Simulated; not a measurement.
**Stretching the linear Al chain**

Aim: how do moment and conductance of the linear Al chain follow its length?

Main program and level: unnamed code; DFT PBE, plane waves, PAW; relaxation of a chain's period, in the first sound run; inputs show where later runs differ.

## (1) The structure

The cell holds 1 atom: 1 Al. Cell: a = 7.500 Å, b = 7.500 Å, c = 2.251 Å, α = 90.0°, β = 90.0°, γ = 90.0°. Vacuum lies along a and b. The structure's axis is c.

## (2) Relaxation of atoms and period

Band widths follow the bond lengths, so the chain is relaxed first. The atoms and the third cell vector are free; the box across stays fixed as vacuum. Moments are seeded so that a magnetic state can form if it lies lower. A Fermi-Dirac smearing is set since the result may be a metal. The pressure printed is a third of the stress's trace over the whole box, vacuum included; only the stress along the axis is relaxed.

The input, input.yaml:

```yaml
crystal:
  lattice:
    - [7.5, 0.0, 0.0]
    - [0.0, 7.5, 0.0]
    - [0.0, 0.0, 2.2506]
  atoms:
    - { symbol: Al, position: [0.5, 0.5, 0.0], spin: 0.5 }
magnetization:
  spin_polarized: true
kpoints:
  mp_grid: { grid: [1, 1, 36] }
scf:
  occupations: { method: fermi_dirac, width: 0.05 }
hamiltonian:
  xc: pbe
relax:
  cell: { fix: [a, b, alpha, beta, gamma] }
  max_steps: 60
```

The run is started by

```sh
$ dft run input.yaml --threads 4 --pin off --max-ram 8192MiB --backend cpu --events-out ev --progress --plain --runs-dir out
```

Numbers of over 12 decimals in the logs are rounded to 6 here.

Log:

```text
Engine: dft, aarch64-unknown-linux-gnu
Pseudopotentials: kind: paw
Pseudopotential: Al, paw, valence charge 3, recommended cutoff 420 eV (normal), Al.paw
Functional definition: PBE
  parameter kappa = 0.804
  parameter beta = 0.066725
  exchange = pbe_x(kappa = kappa, mu = beta*pi^2/3)
  correlation = pbe_c(beta = beta)
Crystal: 1 atoms, lattice volume = 126.596 Å³
Basis set: ecut = 420 eV, 2463 PW (Γ), exchange–correlation on 108×108×32 points (8 copies of the dense FFT grid, shifted against one another)
Bands: 6, of which v1, the nominal top of the filled ones, is band 2 counted from 1 (1 counted from 0)
Symmetry: 16 space group operations
Space group: P4/mmm (ITA 123), of the structure as read, at distance tolerance 5.0e-5 Å
Magnetic group: BNS 123.339 (UNI 999), of the structure as read, at distance tolerance 5.0e-5 Å
k-points: 19 of 36
Non-local potential: Al, projectors of the file, l = 0: 2, l = 1: 2, l = 2: 1
PAW form: soft (Blöchl's): semilocal exchange-correlation on the pseudo side does not see the compensation charge
PAW one-centre angular grid: Al, 110 points (default); XC on 64 Gauss nodes
Initial density: superposition of atomic densities (neutral atoms: chi_scale 0, normalization atom)
Starting moments: Σ|m| = 0.5 μB on 1 of 1 site
Initial wavefunctions: pseudopotential atomic-orbital guess
Functional: x = pbe(κ = 0.804, μ = 0.219515), c = pbe(β = 0.066725)
SCF iter   1: F=—  HF=-535.624706 eV  |F-HF|=—  |Δ(HF+E_count)|=         —  Δρ=1.09e-2 (↑8.44e-3 ↓1.09e-2)  dr2=6.71e-1  dr2_m=7.73e-3  M=0.274 μB ∫|m|=0.274 μB  β_m=0.30  ethr=3.10e-3  ⟨swp⟩=6.4  Hψ=2669  notcnv=0
preconditioner: auto → LDOS  [metal: Δε(μ)=0.097 eV  Ē_g=7.841 eV  σ=0.050 eV  W_gap=0.45  n_scr=8 (ndim 8)  ℏωp=5.5 eV  f_vac=0.381  D(μ)=1.32/eV (n_scr^D=8)]
spin=Collinear: LDOS preconditioning applied to the charge; magnetization (m = ρ↑ − ρ↓) channel mixes plain (no charge-response kernel on spin).
SCF iter   2: F=—  HF=-535.526384 eV  |F-HF|=—  |Δ(HF+E_count)|=   9.83e-2  Δρ=8.03e-3 (↑6.17e-3 ↓8.03e-3)  dr2=3.74e-1  dr2_m=4.78e-3  M=0.243 μB ∫|m|=0.243 μB  β_m=0.30  ethr=3.10e-3  ⟨swp⟩=2.1  Hψ=640  notcnv=0  defer=16
preconditioner: auto → none  [insulator: Δε(μ)=0.147 eV  Ē_g=7.954 eV  σ=0.050 eV  W_gap=0.62  n_scr=8 (ndim 8)  ℏωp=5.7 eV  f_vac=0.414  D(μ)=1.18/eV (n_scr^D=8)  ε∞_Penn≈1.5]
SCF iter   3: F=—  HF=-535.378825 eV  |F-HF|=—  |Δ(HF+E_count)|=   1.48e-1  Δρ=3.21e-3 (↑3.21e-3 ↓2.73e-3)  dr2=1.39e-2  dr2_m=2.96e-3  M=0.213 μB ∫|m|=0.213 μB  β_m=0.30  ethr=3.10e-3  ⟨swp⟩=2.4  Hψ=434  notcnv=0  defer=16
SCF iter   4: F=—  HF=-535.403593 eV  |F-HF|=—  |Δ(HF+E_count)|=   2.48e-2  Δρ=1.80e-3 (↑1.57e-3 ↓1.80e-3)  dr2=4.56e-3  dr2_m=1.72e-3  M=0.195 μB ∫|m|=0.196 μB  β_m=0.30  ethr=4.63e-4  ⟨swp⟩=2.8  Hψ=472  notcnv=0  defer=19
SCF iter   5: F=—  HF=-535.410619 eV  |F-HF|=—  |Δ(HF+E_count)|=   7.03e-3  Δρ=9.94e-4 (↑9.94e-4 ↓9.35e-4)  dr2=2.63e-5  dr2_m=1.08e-3  M=0.178 μB ∫|m|=0.180 μB  β_m=0.30  ethr=1.52e-4  ⟨swp⟩=2.8  Hψ=410  notcnv=0  defer=19
SCF iter   6: F=—  HF=-535.411877 eV  |F-HF|=—  |Δ(HF+E_count)|=   1.26e-3  Δρ=7.82e-4 (↑7.82e-4 ↓7.74e-4)  dr2=2.64e-6  dr2_m=7.02e-4  M=0.164 μB ∫|m|=0.166 μB  β_m=0.30  ethr=8.77e-7  ⟨swp⟩=2.4  Hψ=376  notcnv=0  defer=19
SCF iter   7: F=—  HF=-535.412770 eV  |F-HF|=—  |Δ(HF+E_count)|=   8.93e-4  Δρ=6.45e-4 (↑6.39e-4 ↓6.45e-4)  dr2=3.35e-7  dr2_m=4.79e-4  M=0.151 μB ∫|m|=0.153 μB  β_m=0.30  ethr=8.81e-8  ⟨swp⟩=2.1  Hψ=383  notcnv=0  defer=19
Mixer restart at iter 7: flushing history
spin-set hold released at iteration 7 (site moments contracting): the magnetisation degrees of freedom join the quasi-Newton model from the next iteration; the mixer history was flushed
SCF iter   8: F=—  HF=-535.413443 eV  |F-HF|=—  |Δ(HF+E_count)|=   6.73e-4  Δρ=5.44e-4 (↑5.43e-4 ↓5.44e-4)  dr2=3.16e-8  dr2_m=3.42e-4  M=0.138 μB ∫|m|=0.140 μB  β_m=0.43  ethr=1.12e-8  ⟨swp⟩=2.8  Hψ=317  notcnv=0  defer=19
SCF iter   9: F=—  HF=-535.415368 eV  |F-HF|=—  |Δ(HF+E_count)|=   1.92e-3  Δρ=2.97e-4 (↑2.97e-4 ↓2.96e-4)  dr2=1.81e-8  dr2_m=1.02e-4  M=0.085 μB ∫|m|=0.088 μB  β_m=0.44  ethr=1.05e-9  ⟨swp⟩=4.1  Hψ=482  notcnv=0  defer=19
SCF iter  10: F=—  HF=-535.416627 eV  |F-HF|=—  |Δ(HF+E_count)|=   1.26e-3  Δρ=1.36e-4 (↑1.29e-4 ↓1.36e-4)  dr2=1.77e-6  dr2_m=2.02e-5  M=0.033 μB ∫|m|=0.034 μB  β_m=0.73  ethr=6.02e-10  ⟨swp⟩=5.1  Hψ=471  notcnv=0  defer=19
SCF iter  11: F=—  HF=-535.416830 eV  |F-HF|=—  |Δ(HF+E_count)|=   2.04e-4  Δρ=1.97e-5 (↑1.97e-5 ↓1.51e-5)  dr2=1.67e-7  dr2_m=3.40e-7  M=-0.003 μB ∫|m|=0.003 μB  β_m=0.69  ethr=6.02e-10  ⟨swp⟩=5.2  Hψ=504  notcnv=0  defer=19
SCF iter  12: F=—  HF=-535.416832 eV  |F-HF|=—  |Δ(HF+E_count)|=   2.02e-6  Δρ=3.52e-6 (↑3.52e-6 ↓3.41e-6)  dr2=8.39e-10  dr2_m=1.38e-8  M=0.000 μB ∫|m|=0.000 μB  β_m=0.84  ethr=6.02e-10  ⟨swp⟩=4.9  Hψ=563  notcnv=0
SCF iter  13: F=—  HF=-535.416832 eV  |F-HF|=—  |Δ(HF+E_count)|=   4.97e-8  Δρ=1.21e-6 (↑1.21e-6 ↓1.12e-6)  dr2=2.81e-10  dr2_m=1.56e-9  M=-0.000 μB ∫|m|=0.000 μB  β_m=0.92  ethr=2.80e-11  ⟨swp⟩=4.0  Hψ=506  notcnv=0
SCF iter  14: F=—  HF=-535.416832 eV  |F-HF|=—  |Δ(HF+E_count)|=   1.98e-8  Δρ=7.04e-8 (↑6.98e-8 ↓7.04e-8)  dr2=8.50e-14  dr2_m=5.70e-12  M=-0.000 μB ∫|m|=0.000 μB  β_m=0.96  ethr=9.38e-12  ⟨swp⟩=3.8  Hψ=473  notcnv=0
SCF iter  15: F=-535.416832 eV  HF=-535.416832 eV  |F-HF|=3.41e-13  |Δ(HF+E_count)|=  6.98e-11  Δρ=9.59e-9 (↑9.59e-9 ↓8.72e-9)  dr2=9.71e-15  dr2_m=9.64e-14  M=-0.000 μB ∫|m|=0.000 μB  ethr=1.00e-12  ⟨swp⟩=2.0  Hψ=381  notcnv=0
WARN: the starting moments were not kept: the SCF closed with an absolute magnetisation of 2.1e-6 μB, where they sum to 0.5 μB in size (1 site). That is at most 0.1 of that sum. Measured as dr2_m measures the in/out step, that magnetisation stands 3.4e-13 eV from none, at or under the dr2_threshold of 1.0e-7 eV: it is no larger than a step whose dr2_m would equal this threshold. The system may hold no moment; this SC [...]
SCF 1 converged in 15 iterations: F = -535.416832 eV  dr2 = 9.71e-15
  greatest PAW one-centre occupation: 0.508 electrons in one spin orbital (limit 2), on the Al atom at site 0 (counted from 0), in its partial waves of l = 0
relax step   1: F+E_penalty+E_count = -535.41683240 eV  Δ(F+E_penalty+E_count) = +0.000e0 eV  max|allowed force component| = 0.000e0 eV/Å  Δτ_max = 0.0000 Å  P = +2.042 GPa  Ω = 126.596 Å³  fix = [a, b, alpha, beta, gamma]  reactions: a +0.205, b +0.205 GPa  (15 SCF iters, dr2 threshold 1.00e-7 eV, accepted)
Crystal: 1 atoms, lattice volume = 132.127 Å³
[...]
SCF iter   5: F=-535.565011 eV  HF=-535.565011 eV  |F-HF|=1.84e-7  |Δ(HF+E_count)|=   6.21e-7  Δρ=5.98e-6 (↑5.98e-6 ↓5.79e-6)  dr2=1.58e-9  dr2_m=4.24e-8  M=-0.002 μB ∫|m|=0.002 μB  β_m=0.86  ethr=3.33e-9  ⟨swp⟩=4.2  Hψ=535  notcnv=0
iter 6 did not close the SCF: its close was put off for a magnetic moment that had not settled (scf_convergence_deferred on its scf_iter line)
SCF iter   6: F=-535.565012 eV  HF=-535.565012 eV  |F-HF|=3.59e-8  |Δ(HF+E_count)|=   5.72e-7  Δρ=3.15e-6 (↑2.08e-6 ↓3.15e-6)  dr2=3.35e-9  dr2_m=8.02e-9  M=-0.001 μB ∫|m|=0.001 μB  β_m=0.93  ethr=5.27e-11  ⟨swp⟩=1.2  Hψ=711  notcnv=0
iter 7 did not close the SCF: its close was put off for a magnetic moment that had not settled (scf_convergence_deferred on its scf_iter line)
SCF iter   7: F=-535.565012 eV  HF=-535.565012 eV  |F-HF|=6.39e-9  |Δ(HF+E_count)|=   1.09e-7  Δρ=1.09e-6 (↑1.09e-6 ↓1.05e-6)  dr2=2.29e-11  dr2_m=1.41e-9  M=-0.000 μB ∫|m|=0.000 μB  β_m=0.96  ethr=5.27e-11  ⟨swp⟩=1.0  Hψ=698  notcnv=0
SCF iter   8: F=-535.565012 eV  HF=-535.565012 eV  |F-HF|=1.52e-11  |Δ(HF+E_count)|=   2.32e-8  Δρ=1.23e-7 (↑1.23e-7 ↓8.25e-8)  dr2=5.89e-11  dr2_m=1.91e-12  M=0.000 μB ∫|m|=0.000 μB  ethr=1.00e-12  ⟨swp⟩=1.0  Hψ=762  notcnv=0
the starting moments were not kept: the SCF closed with an absolute magnetisation of 2.8e-6 μB, where they sum to 0.5 μB in size (1 site). That is at most 0.1 of that sum. Measured as dr2_m measures the in/out step, that magnetisation stands 6.0e-13 eV from none, at or under the dr2_threshold of 1.0e-7 eV: it is no larger than a step whose dr2_m would equal this threshold.
SCF 3 converged in 8 iterations: F = -535.565012 eV  dr2 = 5.89e-11
  greatest PAW one-centre occupation: 0.486 electrons in one spin orbital (limit 2), on the Al atom at site 0 (counted from 0), in its partial waves of l = 0
relax step   3: F+E_penalty+E_count = -535.56501172 eV  Δ(F+E_penalty+E_count) = -2.018e-2 eV  max|allowed force component| = 0.000e0 eV/Å  Δτ_max = 0.0000 Å  P = +0.280 GPa  Ω = 134.939 Å³  energy of the carried Pulay correction = -4.887e-4 eV  fix = [a, b, alpha, beta, gamma]  reactions: a +0.201, b +0.201 GPa  (8 SCF iters, dr2 threshold 1.00e-7 eV, accepted)
[...]
relax step   4: F+E_penalty+E_count = -535.56621365 eV  Δ(F+E_penalty+E_count) = -1.202e-3 eV  max|allowed force component| = 0.000e0 eV/Å  Δτ_max = 0.0000 Å  P = +0.136 GPa  Ω = 135.855 Å³  energy of the carried Pulay correction = -5.407e-4 eV  fix = [a, b, alpha, beta, gamma]  reactions: a +0.200, b +0.200 GPa  (8 SCF iters, dr2 threshold 1.00e-7 eV, accepted)
Basis set: ecut = 420 eV, 2633 PW (Γ), exchange–correlation on 108×108×36 points (8 copies of the dense FFT grid, shifted against one another)
Initial wavefunctions: pseudopotential atomic-orbital guess (no wavefunctions were taken with the density)
iter 1 solved again at ethr=1.05e-6 eV; its pass at ethr=3.10e-3 eV (dr2=3.16e-5 eV) is discarded
SCF iter   1: F=—  HF=-535.567335 eV  |F-HF|=—  |Δ(HF+E_count)|=         —  Δρ=2.57e-5 (↑2.57e-5 ↓2.57e-5)  dr2=3.53e-7  dr2_m=9.11e-14  M=0.000 μB ∫|m|=0.000 μB  β_m=0.30  ethr=1.05e-6  ⟨swp⟩=2.7  Hψ=3252  notcnv=0
preconditioner: auto → none  [insulator: Δε(μ)=0.167 eV  Ē_g=7.089 eV  σ=0.050 eV  W_gap=0.68  n_scr=8 (ndim 8)  ℏωp=5.5 eV  f_vac=0.475  D(μ)=1.27/eV (n_scr^D=8)  ε∞_Penn≈1.6]
SCF iter   2: F=—  HF=-535.567338 eV  |F-HF|=—  |Δ(HF+E_count)|=   3.67e-6  Δρ=1.82e-5 (↑1.82e-5 ↓1.82e-5)  dr2=1.68e-7  dr2_m=6.66e-14  M=0.000 μB ∫|m|=0.000 μB  β_m=0.62  ethr=1.18e-8  ⟨swp⟩=2.1  Hψ=284  notcnv=0
SCF iter   3: F=—  HF=-535.567347 eV  |F-HF|=—  |Δ(HF+E_count)|=   9.00e-6  Δρ=9.74e-7 (↑9.73e-7 ↓9.74e-7)  dr2=1.19e-9  dr2_m=2.31e-14  M=0.000 μB ∫|m|=0.000 μB  β_m=0.72  ethr=5.60e-9  ⟨swp⟩=2.0  Hψ=294  notcnv=0
SCF iter   4: F=—  HF=-535.567347 eV  |F-HF|=—  |Δ(HF+E_count)|=   6.99e-9  Δρ=5.60e-8 (↑5.53e-8 ↓5.60e-8)  dr2=2.68e-11  dr2_m=1.42e-14  M=0.000 μB ∫|m|=0.000 μB  β_m=0.71  ethr=3.96e-11  ⟨swp⟩=2.0  Hψ=290  notcnv=0
SCF iter   5: F=—  HF=-535.567347 eV  |F-HF|=—  |Δ(HF+E_count)|=   8.54e-9  Δρ=4.53e-8 (↑4.52e-8 ↓4.53e-8)  dr2=2.73e-11  dr2_m=1.04e-14  M=0.000 μB ∫|m|=0.000 μB  β_m=0.71  ethr=1.00e-12  ⟨swp⟩=8.1  Hψ=946  notcnv=0
SCF iter   6: F=-535.567347 eV  HF=-535.567347 eV  |F-HF|=3.18e-12  |Δ(HF+E_count)|=  1.34e-10  Δρ=2.66e-8 (↑2.57e-8 ↓2.66e-8)  dr2=6.47e-12  dr2_m=6.66e-15  M=0.000 μB ∫|m|=0.000 μB  ethr=1.00e-12  ⟨swp⟩=4.0  Hψ=818  notcnv=0
the starting moments were not kept: the SCF closed with an absolute magnetisation of 1.0e-6 μB, where they sum to 0.5 μB in size (1 site). That is at most 0.1 of that sum. Measured as dr2_m measures the in/out step, that magnetisation stands 7.0e-14 eV from none, at or under the dr2_threshold of 1.0e-11 eV: it is no larger than a step whose dr2_m would equal this threshold.
SCF 5 converged in 6 iterations: F = -535.567347 eV  dr2 = 6.47e-12
relax step   5: F+E_penalty+E_count = -535.56734720 eV  Δ(F+E_penalty+E_count) = -1.134e-3 eV  max|allowed force component| = 0.000e0 eV/Å  Δτ_max = 0.0000 Å  P = +0.147 GPa  Ω = 135.855 Å³  fix = [a, b, alpha, beta, gamma]  reactions: a +0.206, b +0.206 GPa  stress off target by 2.88e-2 GPa on what of the cell is left free  SCF on the basis re-selected at this cell (its energy is not comparable with the rows above)  (6 SCF iters)
basis re-selected at this cell: Δ(F+E_penalty+E_count) = -1.134e-3 eV, ΔP = +0.011 GPa vs the last step (what re-selecting the basis moved, of the pressure what is left beyond the Pulay correction that the steps carried, after the strain that the cell walked since its last selection, with what the two solves' SCF thresholds leave and, on support functions, any second-order correction that the steps lacked; it is no measure of the basis error at this ecutwfc). The dense FFT grid was sized anew with the basis: this SCF ran on 54×54×18 points, the steps before it on 54×54×16, so part of this shift can come from that change (see relax.cell in the input reference). [rest of the remark cut]
SCF converged after 6 iterations
Magnetization: 0.0000 μB (1.5000 up, 1.5000 down)
Absolute magnetization: 0.0000 μB (∫|ρ↑−ρ↓|, with the PAW one-centre terms)
Spin contamination: 0.0000 ħ² per cell (⟨S²⟩ above its minimum at these occupations)
Per-site moments (μB) at R_I (Å): [(1.586197281073068e-7, 0.996267)]
Free energy (F): -535.567347 eV
Harris-Foulkes:  -535.567347 eV  (|F-HF|=3.18e-12)
Internal energy: -535.556339 eV  (E = F + TS)
E sigma→0 (E₀):  -535.561843 eV
Entropy (-TS):   -0.011008 eV (-11.008 meV/atom)
Fermi energy:    -2.517210 eV
--- Per-component energies (eV) ---
  E_band       = -16.705831
  E_kinetic    = 19.220523
  E_local      = -73.565392  (includes V_loc(G=0)·N_el)
  E_nonlocal   = 11.198133
  E_hartree    = 27.592665
  E_xc         = -36.813498
  E_vxc        = -24.965564  (∫ρ·V_xc dr)
  E_paw        = -467.448410  (= ΣΔE_a)
  E_vpaw       = -3.778875  (= ΣTr[D̂ρ^β])
  E_aug_tail   = -0.000002  (compensation charges beyond the density's cutoff)
  E_ewald      = -15.740358
  E_smearing   = -0.011008  (= −TS)
  E_closure    = 0.000000  (closes the sum)
  Σ components = -535.567347   (vs F -535.567347, Δ=0.00e0)
--- Forces (eV/Å), atoms counted from 1 ---
  atom   1  Al     0.00000000    -0.00000000     0.00000000
  max |Σ_I F_I| component: 1.97e-31 eV/Å
--- Stress (GPa, compression-positive) ---
        0.205513       0.000000       0.000000
        0.000000       0.205513       0.000000
        0.000000       0.000000       0.028842
  P = ⅓ Tr σ = 0.1466 GPa (1.466 kbar)
--- Relaxed structure (4 steps of the walk, 4 accepted, 1 SCFs on fresh bases) ---
  F+E_penalty+E_count = -535.56734720 eV   max|allowed force component| = 0.000e0 eV/Å   (the final SCF, on the basis selected at the relaxed cell)
  cell:  # Å, volume = 135.8546 Å³
    - [7.5, 0.0, 0.0]
    - [0.0, 7.5, 0.0]
    - [0.0, 0.0, 2.415193]
  atoms:
    - { symbol: Al, position: [0.5, 0.5, 0.0] }
```

The job ended after 4.3 s (4 threads of Arm Neoverse V1, shared host; peak memory 0.35 GiB; 16 s of CPU time).

Step by step:

| step | energy less that of the first step (eV) | largest force component (eV/Å) | pressure (GPa) | volume (Å³) |
| --- | --- | --- | --- | --- |
| 1 | 0.0000 | 0.0000 | 2.04 | 126.60 |
| 2 | -0.1280 | 0.0000 | 0.78 | 132.13 |
| 3 | -0.1482 | 0.0000 | 0.28 | 134.94 |
| 4 | -0.1494 | 0.0000 | 0.14 | 135.85 |
| 5* | -0.1505 | 0.0000 | 0.15 | 135.85 |

Relaxation steps marked * repeat the geometry before them on a plane-wave basis chosen anew for their cell, so energy and pressure can jump there.

| cell as run | before | after | change |
| --- | --- | --- | --- |
| c (Å) | 2.251 | 2.415 | +7.3 % |

Final coordinates:

```cif
data_structure
_symmetry_space_group_name_H-M 'P 1'
_symmetry_Int_Tables_number 1
_cell_length_a 7.5000
_cell_length_b 7.5000
_cell_length_c 2.4152
_cell_angle_alpha 90.000
_cell_angle_beta 90.000
_cell_angle_gamma 90.000
_cell_volume 135.85
loop_
_atom_site_label
_atom_site_type_symbol
_atom_site_fract_x
_atom_site_fract_y
_atom_site_fract_z
_atom_site_occupancy
Al1 Al 0.50000 0.50000 0.00000 1
```

This step gave:

```yaml
energy_at_zero_smearing: -535.5618 eV
cell_length_along_the_wire: 2.415 Å
```

The cell's length comes to 2.415 Å with no moment.

## (3) At a set period, period over the relaxed period 0.88, k-mesh 1×1×38

This step: DFT PBE, plane waves, PAW; channels and complex bands of a perfect chain.

The period is set to 0.88 times the relaxed one: shorter bonds widen the bands.

The cell differs from the one that the last finished run ended in (c 2.415 → 2.125 Å).

input.yaml, the sections that differ from step 2:

```yaml
crystal:
  lattice:
    - [7.5, 0.0, 0.0]
    - [0.0, 7.5, 0.0]
    - [0.0, 0.0, 2.1253697083]
  atoms:
    - { symbol: Al, position: [0.5, 0.5, 0.0], spin: 0.5 }
kpoints:
  mp_grid: { grid: [1, 1, 38] }
output:
  transmission:
    e_range: [-2, 2]
    de: 0.035
    kmesh: [1, 1]
    reduced_basis: true
    leads: [[0, 0]]
  stress: true
# magnetization, scf, hamiltonian: as in step 2
# relax: removed
```

Log:

```text
[...]
Crystal: 1 atoms, lattice volume = 119.552 Å³
Basis set: ecut = 420 eV, 2335 PW (Γ)
Bands: 6, of which v1, the nominal top of the filled ones, is band 2 counted from 1 (1 counted from 0)
Symmetry: 16 space group operations
[...]
k-points: 20 of 38
[...]
Starting moments: Σ|m| = 0.5 μB on 1 of 1 site
[...]
SCF iter   1: F=—  HF=-535.324110 eV  |F-HF|=—  |Δ(HF+E_count)|=         —  Δρ=1.25e-2 (↑9.77e-3 ↓1.25e-2)  dr2=8.62e-1  dr2_m=8.28e-3  M=0.263 μB ∫|m|=0.263 μB  β_m=0.30  ethr=3.10e-3  ⟨swp⟩=6.5  Hψ=2876  notcnv=0
[...]
SCF iter  14: F=-535.023760 eV  HF=-535.023760 eV  |F-HF|=5.00e-12  |Δ(HF+E_count)|=   1.62e-9  Δρ=3.62e-8 (↑3.07e-8 ↓3.62e-8)  dr2=8.07e-13  dr2_m=1.16e-12  M=-0.000 μB ∫|m|=0.000 μB  ethr=2.02e-12  ⟨swp⟩=3.1  Hψ=496  notcnv=0
SCF 1 converged in 14 iterations: F = -535.023760 eV  dr2 = 8.07e-13
[...]
transmission: 6 of 36 steps passed
transmission: 9 of 36 steps passed
[...]
transmission: 36 of 36 steps passed
SCF converged after 14 iterations
Magnetization: -0.0000 μB (1.5000 up, 1.5000 down)
Absolute magnetization: 0.0000 μB (∫|ρ↑−ρ↓|, with the PAW one-centre terms)
[...]
Per-site moments (μB) at R_I (Å): [(-6.463366638257317e-7, 0.876715)]
Free energy (F): -535.023760 eV
[...]
Internal energy: -535.014746 eV  (E = F + TS)
E sigma→0 (E₀):  -535.019253 eV
Entropy (-TS):   -0.009014 eV (-9.014 meV/atom)
Fermi energy:    -2.651115 eV
[...]
--- Stress (GPa, compression-positive) ---
        0.201739       0.000000       0.000000
        0.000000       0.201739       0.000000
        0.000000       0.000000      12.598443
  P = ⅓ Tr σ = 4.3340 GPa (43.340 kbar)
--- Band table (eV; the first three rows and the last of 40) ---
[...]
--- Transmission ---
  basis      : 497 plane waves across, 3 finite elements along
  points     : 1, standing for a mesh of 1 x 1
  filling    : by the input's occupations and mesh, since the crystals that have channels conduct as metals do. If one of these is a semiconductor, that mesh has misplaced its level
  energies   : 115 from -2.000000 to 1.990000 eV about the Fermi level, 0.035000 eV apart; the leads are filled to 0.000000 eV, and channels, transmission and decay are at -0.005000 eV
  crystal 0  : Al1, at the sites [0, 0], period 2.1254 Å: whole cells are its period
    offset         : up to 0.0000 Å between an atom of the period and one for which it stands
    filled         : 7.9 meV over the level at which it is neutral
    channels       : 2.000000e0 up, 2.000000e0 down
    conductance    : 2.7549e14 S/m² at 300 K; may be off by some 0.0 % by where its bands' edges are placed, 0.0 % from the distance to neutral
```

Run time: 12 s. Hardware: 4 threads; peak memory 0.37 GiB; 41 s of CPU time.

This step gave:

* energy at zero smearing: -535.0193 eV
* channels at the energy nearest the Fermi level, spin up: 2
* channels at the energy nearest the Fermi level, spin down: 2
* conductance of the lead as this run defines it: 2.000 G₀
* band gap: 0 eV

Open channels of the lead against energy, zero at the Fermi level:

| energy (eV) | spin up | spin down |
| --- | --- | --- |
| -2.00 | 1 | 1 |
| -1.90 | 1 | 1 |
| -1.79 | 1 | 1 |
| -1.69 | 1 | 1 |
| -1.58 | 1 | 1 |
| -1.48 | 1 | 1 |
| -1.37 | 1 | 1 |
| -1.23 | 1 | 1 |
| -1.12 | 1 | 1 |
| -1.02 | 1 | 1 |
| -0.92 | 1 | 1 |
| -0.81 | 1 | 1 |
| -0.70 | 1 | 1 |
| -0.60 | 0 | 0 |
| -0.49 | 0 | 0 |
| -0.39 | 2 | 2 |
| -0.28 | 2 | 2 |
| -0.18 | 2 | 2 |
| -0.07 | 2 | 2 |
| -0.01 | 2 | 2 |
| 0.07 | 2 | 2 |
| 0.17 | 2 | 2 |
| 0.28 | 2 | 2 |
| 0.38 | 2 | 2 |
| 0.48 | 2 | 2 |
| 0.59 | 2 | 2 |
| 0.69 | 2 | 2 |
| 0.80 | 2 | 2 |
| 0.91 | 2 | 2 |
| 1.01 | 2 | 2 |
| 1.11 | 2 | 2 |
| 1.22 | 2 | 2 |
| 1.36 | 2 | 2 |
| 1.47 | 2 | 2 |
| 1.57 | 2 | 2 |
| 1.68 | 2 | 2 |
| 1.78 | 2 | 2 |
| 1.89 | 2 | 2 |
| 1.99 | 2 | 2 |

At the computed energy nearest the Fermi level there are 2 spin-up and 2 spin-down channels, and the thermal average gives 2.00 G₀.

[end of part 1 of 2]

[Logs are printed without paths, hosts, clocks, repeated set-up lines and the standing remarks that a program may print on its own settings, such as how far it seeks lower states.]

[Hosts, paths, dates, database ids (printed as entryN), source tags and the programs' standing remarks are cut or masked in the printed files.]
